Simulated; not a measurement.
Records of electronic-structure calculations.

**Twisted graphene double bilayer, 27.80° (104 atoms): cheaper and dearer calculations compared**

The cell holds 104 atoms: 104 C. Its edges and angles: a = 8.870 Å, b = 8.870 Å, c = 24.180 Å, α = 90.0°, β = 90.0°, γ = 120.0°. It derives from C (graphene). graphene (a = 2.46 A) under graphene (a = 2.46 A), double bilayer, commensurate cell of 13 unit cells a layer, twist 27.80 deg; facing atoms 3.33, 3.52, 3.33 A apart; 14 A of vacuum; minimised with a classical potential. Regions: layer 1, 26 atoms (26 C); layer 2, 26 atoms (26 C); layer 3, 26 atoms (26 C); layer 4, 26 atoms (26 C). Vacuum lies along c.

* method: Kohn-Sham DFT, PBE+D4, PAW (set soft_2), plane waves (and 2 further levels or steps)
* program: unnamed code
* settings of one run: cutoff 420 eV, 2×2×1 k-mesh, Gaussian occupations, smearing width 0.025 eV, threads 4, repeats 1×1×1
* cost: 7 runs, 13 min in all on 4 threads of Intel Xeon Platinum 8259CL at 2.50GHz (Skylake/Cascade Lake), shared host (the runs of this entry)
* notes: The program’s warnings: near symmetry operation missed by atoms, slots ram shed and xc potential rough in thin density. At 104 atoms the run with support functions medium takes roughly 2.3 times the time of plane waves (whose run also made extra analyses, so the like-for-like ratio is larger), in 18 SCF cycles against 9. The potential stands 4.21 eV above the Fermi level over the upper face and 4.21 eV under the lower one, a reading of the work function, with no dipole correction. The Fermi level falls in a spacing of 2.3 eV between levels, so it is uncertain by that much. Beside vacuum, support functions can miss their usual error bounds without a warning.
* free energy per atom: -251.0955 eV/atom
* r.m.s. force component: 0.01108 eV/Å
* potential in mid-vacuum, over the Fermi level: 4.21 eV
* wall time of the 7 DFT runs: 13 min

The change to rPW86 exchange with PBE correlation+rVV10 moves the forces by 4.6 meV/Å r.m.s. Left aside here: spin polarised (0.01 meV/Å). Among numerical settings the shift of the forces runs from 0.078 meV/Å (cutoff 600 eV) to 23 meV/Å (cutoff 200 eV).

[Hosts, paths, dates, database ids (printed as entryN), source tags and the programs' standing remarks are cut or masked in the printed files.]
